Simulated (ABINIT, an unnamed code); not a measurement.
# TlH3 (Pm-3m): zone-centre phonons, part 2 of 4

Wanted: the vibrations of TlH3 (Pm-3m) at Γ, by two programs.

ABINIT 10.8.3; DFT LDA, scalar-relativistic, plane waves, HGH norm-conserving pseudopotentials.

So far. Step 2 (Relaxing the cell and atoms): The volume changes by -9.2 % from the cell with which this run began. The relaxed cell has a = 3.738 Å (conventional setting).

The structure was built from a prototype and need not be the compound's stable phase.

### 4. Linear response at Γ

At q = 0 one unit cell holds all displacements. The response is solved for single atoms along the cell's directions, and symmetry skips those that follow from others. The crystal is treated as a metal, which screens a static field, so no field response is asked.

The input, dfpt_gamma.abi:

```

# common to the responses
getwfk_filepath "gso_WFK"
kptopt 2
nqpt 1
qpt 0.0 0.0 0.0
asr 0
chneut 0

# displacements
rfphon 1
rfatpol 1 4
rfdir 1 1 1
tolvrs 1.0d-10
prtwf 0

# basis, mesh and filling
ecut 35.0
ecutsm 0.5
ixc 7
ngkpt 8 8 8
nshiftk 1
shiftk 0.0 0.0 0.0
istwfk *1
occopt 7
tsmear 0.01
nband 8
nstep 100
diemac 1000000.0
prtebands 0
prtgsr 0

# cell and atoms
acell 7.063429044 7.063429044 7.063429044
rprim 
    1.0 0.0 0.0
    0.0 1.0 0.0
    0.0 0.0 1.0
ntypat 2
znucl 81 1
natom 4
typat 1 2 2 2
xred 
    0.0 0.0 0.0
    0.5 0.0 0.0
    0.0 0.5 0.0
    0.0 0.0 0.5
pp_dirpath "./pseudo"
pseudos "Tl.hgh, H.hgh"
```

Started as:

```sh
OMP_NUM_THREADS=1 mpirun -n 2 abinit dfpt_gamma.abi > dfpt_gamma.log
```

Numbers of over 12 decimals in the logs are rounded to 6 here.

dfpt_gamma.abo, the main output file:

```text
[banners, grids, parts of the stress and lines that vanish by symmetry left out]
- input  file    -> dfpt_gamma.abi
- output file    -> dfpt_gamma.abo
- root for input  files -> dfpt_gammai
- root for output files -> dfpt_gammao

 Symmetries : space group Pm -3 m (#221); Bravais cP (primitive cubic)
================================================================================
 Values of the parameters that define the memory need of the present run (RF).
     intxc =       0      iscf =       7    lmnmax =       6     lnmax =       6
     mgfft =      40  mpssoang =       3    mqgrid =    3001     natom =       4
  nloc_mem =       1    nspden =       1   nspinor =       1    nsppol =       1
      nsym =      48    n1xccc =       0    ntypat =       2    occopt =       7
   xclevel =       1
-    mband =           8        mffmem =           1         mkmem =         130
-   mkqmem =         130        mk1mem =         130           mpw =        3514
      nfft =       64000          nkpt =         260
- my_mband =           8
================================================================================
================================================================================

--------------------------------------------------------------------------------
------------- Echo of variables that govern the present computation ------------
--------------------------------------------------------------------------------
-
- outvars: echo of selected default values
-   iomode0 =  0 , fftalg0 =312 , wfoptalg0 =  0
-
- outvars: echo of global parameters not present in the input file
-  max_nthreads =    1
-
 -outvars: echo values of preprocessed input variables
 [... echo left out ...]
================================================================================

 chkinp: Checking input parameters for consistency.

[...]
== DATASET  1 ==================================================================
-   mpi_nproc: 2, omp_nthreads: 1 (-1 if OMP is not activated)

--- !DatasetInfo
iteration_state: {dtset: 1, }
dimensions: {natom: 4, nkpt: 260, mband: 8, nsppol: 1, nspinor: 1, nspden: 1, mpw: 3514, }
cutoff_energies: {ecut:  35.0, pawecutdg:  -1.0, }
electrons: {nelect:   6.00000000E+00, charge:   0.00000000E+00, occopt:   7.00000000E+00, tsmear:   1.00000000E-02, }
meta: {optdriver: 1, rfphon: 1, }
...

 mkfilename: getwfk from: gso_WFK

 Exchange-correlation functional for the present dataset will be:
  LDA: Perdew-Wang 92 LSD fit to Ceperley-Alder data - ixc=7
 Citation for XC functional:
  J.P.Perdew and Y.Wang, PRB 45, 13244 (1992)

 Real(R)+Recip(G) space primitive vectors, cartesian coordinates (Bohr,Bohr^-1):
 R(1)=  7.0634290  0.0000000  0.0000000  G(1)=  0.1415743  0.0000000  0.0000000
 R(2)=  0.0000000  7.0634290  0.0000000  G(2)=  0.0000000  0.1415743  0.0000000
 R(3)=  0.0000000  0.0000000  7.0634290  G(3)=  0.0000000  0.0000000  0.1415743
 Unit cell volume ucvol=  3.5240881E+02 bohr^3
 Angles (23,13,12)=  9.00000000E+01  9.00000000E+01  9.00000000E+01 degrees
 setup1 : take into account q-point for computing boxcut.

 getcut: wavevector=  0.0000  0.0000  0.0000  ngfft=  40  40  40
         ecut(hartree)=     35.000   => boxcut(ratio)=   2.12640

--- Pseudopotential description ------------------------------------------------
- pspini: atom type   1  psp file is ./pseudo/Tl.hgh

- pspini: atom type   2  psp file is ./pseudo/H.hgh

   1.56633437E+01                                ecore*ucvol(ha*bohr**3)
--------------------------------------------------------------------------------

 ==>  initialize data related to q vector <==

 The list of irreducible perturbations for this q vector is:
    1)    idir= 1    ipert=   1
    2)    idir= 1    ipert=   2
    3)    idir= 2    ipert=   2

[...]
The perturbation idir=   2  ipert=   1 is
 symmetric of a previously calculated perturbation.
 So, its SCF calculation is not needed.

 The perturbation idir=   3  ipert=   1 is
 symmetric of a previously calculated perturbation.
 So, its SCF calculation is not needed.

 The perturbation idir=   3  ipert=   2 is
 symmetric of a previously calculated perturbation.
 So, its SCF calculation is not needed.

 The perturbation idir=   1  ipert=   3 is
 symmetric of a previously calculated perturbation.
 So, its SCF calculation is not needed.

[...]
The perturbation idir=   2  ipert=   4 is
 symmetric of a previously calculated perturbation.
 So, its SCF calculation is not needed.

 The perturbation idir=   3  ipert=   4 is
 symmetric of a previously calculated perturbation.
 So, its SCF calculation is not needed.

--------------------------------------------------------------------------------
 Perturbation wavevector (in red.coord.)   0.000000  0.000000  0.000000
 Perturbation : displacement of atom   1   along direction   1
 Found     8 symmetries that leave the perturbation invariant.

[...]
dfpt_looppert : total number of electrons, from k and k+q
  fully or partially occupied states are    6.000000E+00 and    6.000000E+00.
 Initialisation of the first-order wave-functions :
  ireadwf=   0

--- !BeginCycle
iteration_state: {dtset: 1, }
solver: {iscf: 7, nstep: 100, nline: 4, wfoptalg: 0, }
tolerances: {tolvrs: 1.00E-10, }
...

     iter   2DEtotal(Ha)        deltaE(Ha) residm    vres2
-ETOT  1   3.390176     -2.322E+01 1.226E-01 9.636E+03
 ETOT  2   1.563425     -1.827E+00 9.361E-04 5.109E+02
 ETOT  3   1.486440     -7.698E-02 6.147E-05 1.520E+01
 ETOT  4   1.485086     -1.355E-03 6.553E-06 2.280E-01
 ETOT  5   1.485071     -1.425E-05 2.472E-07 6.984E-04
[...]
At SCF step    9       vres2   =  2.85E-12 < tolvrs=  1.00E-10 =>converged.
[...]
Mean square residual over all n,k,spin=   20.146E-18; max=  90.616E-18

 Thirteen components of 2nd-order total energy (hartree) are
 1,2,3: 0th-order hamiltonian combined with 1st-order wavefunctions
     kin0=   2.64266345E+01 eigvalue=   2.51684457E+00  local=  -1.48365278E+01
 4,5,6: 1st-order hamiltonian combined with 1st and 0th-order wfs
 loc psp =  -8.13634932E-01  Hartree=   4.44732945E+00     xc=  -2.89325920E+00
 note that "loc psp" includes a xc core correction that could be resolved
 7,8,9: eventually, occupation + non-local contributions
    edocc=   4.36002375E+00     enl0=   5.10853685E+00   enl1=  -4.94455293E+01
 1-9 gives the relaxation energy (to be shifted if some occ is /=2.0)
   erelax=  -2.51295821E+01
 10,11,12 Non-relaxation  contributions : frozen-wavefunctions and Ewald
 fr.local=  -8.03637666E+00 fr.nonlo=   2.93138049E+01  Ewald=   5.33722525E+00
 13,14 Frozen wf xc core corrections (1) and (2)
 frxc 1  =   0.00000000E+00  frxc 2 =   0.00000000E+00
 Resulting in :
 2DEtotal=    0.1485071378E+01 Ha. Also 2DEtotal=    0.404108508758E+02 eV
    (2DErelax=   -2.5129582118E+01 Ha. 2DEnonrelax=    2.6614653496E+01 Ha)
    (  non-var. 2DEtotal :    1.4850713603E+00 Ha)

[...]
Perturbation wavevector (in red.coord.)   0.000000  0.000000  0.000000
 Perturbation : displacement of atom   2   along direction   1
 Found     8 symmetries that leave the perturbation invariant.

[...]
dfpt_looppert : total number of electrons, from k and k+q
  fully or partially occupied states are    6.000000E+00 and    6.000000E+00.
 Initialisation of the first-order wave-functions :
  ireadwf=   0

--- !BeginCycle
iteration_state: {dtset: 1, }
solver: {iscf: 7, nstep: 100, nline: 4, wfoptalg: 0, }
tolerances: {tolvrs: 1.00E-10, }
...

     iter   2DEtotal(Ha)        deltaE(Ha) residm    vres2
-ETOT  1   7.497176     -5.242E+01 3.676E-01 1.480E+04
[...]
At SCF step    9       vres2   =  1.70E-12 < tolvrs=  1.00E-10 =>converged.
[...]
Mean square residual over all n,k,spin=   30.982E-18; max=  13.087E-17

 Thirteen components of 2nd-order total energy (hartree) are
 1,2,3: 0th-order hamiltonian combined with 1st-order wavefunctions
     kin0=   5.63297050E+01 eigvalue=   2.28739564E+00  local=  -1.50419427E+01
 4,5,6: 1st-order hamiltonian combined with 1st and 0th-order wfs
 loc psp =  -1.12029517E+02  Hartree=   1.24150134E+01     xc=  -7.04389798E+00
 note that "loc psp" includes a xc core correction that could be resolved
 7,8,9: eventually, occupation + non-local contributions
    edocc=   6.08128945E+00     enl0=   9.87195585E-01   enl1=   0.00000000E+00
 1-9 gives the relaxation energy (to be shifted if some occ is /=2.0)
   erelax=  -5.60147585E+01
 10,11,12 Non-relaxation  contributions : frozen-wavefunctions and Ewald
 fr.local=   4.29452774E+01 fr.nonlo=   0.00000000E+00  Ewald=   1.69687844E+01
 13,14 Frozen wf xc core corrections (1) and (2)
 frxc 1  =   0.00000000E+00  frxc 2 =   0.00000000E+00
 Resulting in :
 2DEtotal=    0.3899303369E+01 Ha. Also 2DEtotal=    0.106105450066E+03 eV
    (2DErelax=   -5.6014758491E+01 Ha. 2DEnonrelax=    5.9914061860E+01 Ha)
    (  non-var. 2DEtotal :    3.8993033983E+00 Ha)

[...]
Perturbation wavevector (in red.coord.)   0.000000  0.000000  0.000000
 Perturbation : displacement of atom   2   along direction   2
 Found     4 symmetries that leave the perturbation invariant.

--------------------------------------------------------------------------------

--------------------------------------------------------------------------------

 dfpt_looppert : total number of electrons, from k and k+q
  fully or partially occupied states are    6.000000E+00 and    6.000000E+00.
 Initialisation of the first-order wave-functions :
  ireadwf=   0

--- !BeginCycle
iteration_state: {dtset: 1, }
solver: {iscf: 7, nstep: 100, nline: 4, wfoptalg: 0, }
tolerances: {tolvrs: 1.00E-10, }
...

     iter   2DEtotal(Ha)        deltaE(Ha) residm    vres2
-ETOT  1   1.776251     -5.112E+01 5.445E-01 7.072E+03
[...]
ETOT  9  0.333404      1.769E-12 9.801E-16 2.848E-10
 ETOT 10  0.333404     -9.379E-13 8.953E-17 3.747E-12

 At SCF step   10       vres2   =  3.75E-12 < tolvrs=  1.00E-10 =>converged.
[...]
Mean square residual over all n,k,spin=   14.277E-18; max=  89.533E-18

 Thirteen components of 2nd-order total energy (hartree) are
 1,2,3: 0th-order hamiltonian combined with 1st-order wavefunctions
     kin0=   5.66055993E+01 eigvalue=   2.46624921E+00  local=  -1.38699168E+01
 4,5,6: 1st-order hamiltonian combined with 1st and 0th-order wfs
 loc psp =  -1.05133850E+02  Hartree=   9.86177262E+00     xc=  -6.34036541E+00
 note that "loc psp" includes a xc core correction that could be resolved
 7,8,9: eventually, occupation + non-local contributions
    edocc=   3.67524992E+00     enl0=   1.68335867E-01   enl1=   0.00000000E+00
 1-9 gives the relaxation energy (to be shifted if some occ is /=2.0)
   erelax=  -5.25669248E+01
 10,11,12 Non-relaxation  contributions : frozen-wavefunctions and Ewald
 fr.local=   5.69370335E+01 fr.nonlo=   0.00000000E+00  Ewald=  -4.03670451E+00
 13,14 Frozen wf xc core corrections (1) and (2)
 frxc 1  =   0.00000000E+00  frxc 2 =   0.00000000E+00
 Resulting in :
 2DEtotal=    0.3334042405E+00 Ha. Also 2DEtotal=    0.907239156510E+01 eV
    (2DErelax=   -5.2566924757E+01 Ha. 2DEnonrelax=    5.2900328998E+01 Ha)
    (  non-var. 2DEtotal :    3.3340424551E-01 Ha)

[...]
---- first-order wavefunction calculations are completed ----

 ==> Compute Derivative Database <==

 [... matrices left out ...]
  Phonon wavevector (reduced coordinates) :  0.00000  0.00000  0.00000
 Phonon energies in Hartree :
  -1.197132E-06 -1.197131E-06 -1.197126E-06  8.312283E-04  8.312283E-04
   8.312283E-04  1.711014E-03  1.711014E-03  1.711014E-03  6.802341E-03
   6.802341E-03  6.802341E-03
 Phonon frequencies in cm-1    :
- -2.627402E-01 -2.627399E-01 -2.627389E-01  1.824335E+02  1.824335E+02
-  1.824335E+02  3.755242E+02  3.755242E+02  3.755242E+02  1.492941E+03
-  1.492941E+03  1.492941E+03

== END DATASET(S) ==============================================================
================================================================================

 -outvars: echo values of variables after computation
            acell      7.0634290440E+00  7.0634290440E+00  7.0634290440E+00 Bohr
           etotal      3.3340424053E-01
            fcart      0.0000000000E+00  0.0000000000E+00  0.0000000000E+00
           strten      0.0000000000E+00  0.0000000000E+00  0.0000000000E+00
================================================================================
```

This step gave:

| Property | Result |
| --- | --- |
| largest acoustic frequency at the zone centre before the sum rule | -0.26 cm⁻¹ |
| highest optical zone-centre mode (no LO-TO term) | 1493 cm⁻¹ |
| lowest optical zone-centre mode | 182.4 cm⁻¹ |

The acoustic modes at Γ come out as far as 0.3 cm⁻¹ from zero, where they should vanish, a small numerical error.

(Part 2 of 4 ends here.)

[Host names and launcher messages were left out of these logs when they were recorded.]

[Logs are printed without paths, hosts, clocks, repeated set-up lines and the standing remarks that a program may print on its own settings, such as how far it seeks lower states.]

[Hosts, paths, dates, database ids (printed as entryN), source tags and the programs' standing remarks are cut or masked in the printed files.]
